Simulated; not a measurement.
# Settings and their price: Cu/Pt superlattice along [001] (72 atoms)

The cell holds 72 atoms: 54 Cu and 18 Pt. Its edges and angles: a = 8.324 Å, b = 8.324 Å, c = 13.130 Å, α = 90.0°, β = 90.0°, γ = 90.0°. It derives from Cu and Pt. Fcc lattice with in-plane constant 3.924 Å; 3 periods of Cu and 1 of Pt along [001], 3 x 3 in-plane cells; the two parts stretched along z by 0.8705 and 1.0; minimised with a classical potential (one cell length free). Regions: Cu, 54 atoms (54 Cu); Pt, 18 atoms (18 Pt).

Geometry: as built.

Reference run: Kohn-Sham DFT, PBE, PAW (set soft_2), plane waves, cutoff 420 eV, k-mesh 2×2×2, cold smearing of 0.15 eV.

| Property | Result |
| --- | --- |
| r.m.s. force component | 0.1088 eV/Å |
| pressure | 4.023 GPa |
| spacing of highest filled and lowest empty level | 0.0977 eV |
| SCF cycles | 12 |
| time | 4.5 min on 4 threads of Arm Neoverse V2, shared host |

**Question.** The same geometry is run again with each of these changes. How far do the results move, and how long does each run take?
- functional BLYP
- Γ point alone
- functional r2SCAN (500 eV)
- support functions medium

Each row is set against the plane-wave reference (Kohn-Sham DFT, PBE, PAW (set soft_2), plane waves; r.m.s. force component 0.109 eV/Å). Energies are set beside the reference only for runs with its functional, potentials and electron count. Times are for 4 threads of Arm Neoverse V2, shared host. The reference's time includes the DOS, ELF and grids, which some other runs skip.

| run | Δ force, r.m.s. (meV/Å) | share of r.m.s. force (%) | Δ energy (meV/atom) | Δ pressure (GPa) | cycles | time | host memory (GiB) |
| --- | --- | --- | --- | --- | --- | --- | --- |
| reference | - | - | - | - | 12 | 4.5 min | 5.8 |
| functional BLYP | 63.2 | 58.1 | - | 10.1 | 12 | 4.6 min | 5.8 |
| Γ point alone | 208 | 192 | 38.1 | 1.01 | 10 | 37 s | 2.0 |
| functional r2SCAN (500 eV) | 32.7 | 30.0 | - | -6.54 | 14 | 7.5 min | 6.7 |
| support functions medium | 1.47 | 1.35 | -3.21 | -0.009 | 15 | 5.9 min | 3.8 |

Among the changes of functional, dispersion, potentials or spin set against this reference, functional BLYP moves the forces most, by 63 meV/Å r.m.s. (58 %). Among numerical settings the force difference runs from 1.5 meV/Å (support functions medium) to 208 meV/Å (Γ point alone). At 72 atoms the run with support functions medium takes roughly 1.3 times the time of plane waves (whose run also made extra analyses, so the like-for-like ratio is larger), in 15 SCF cycles against 12. Differences between support functions and plane waves include what basis error the plane-wave run still has. 

[Hosts, paths, dates, database ids (printed as entryN), source tags and the programs' standing remarks are cut or masked in the printed files.]
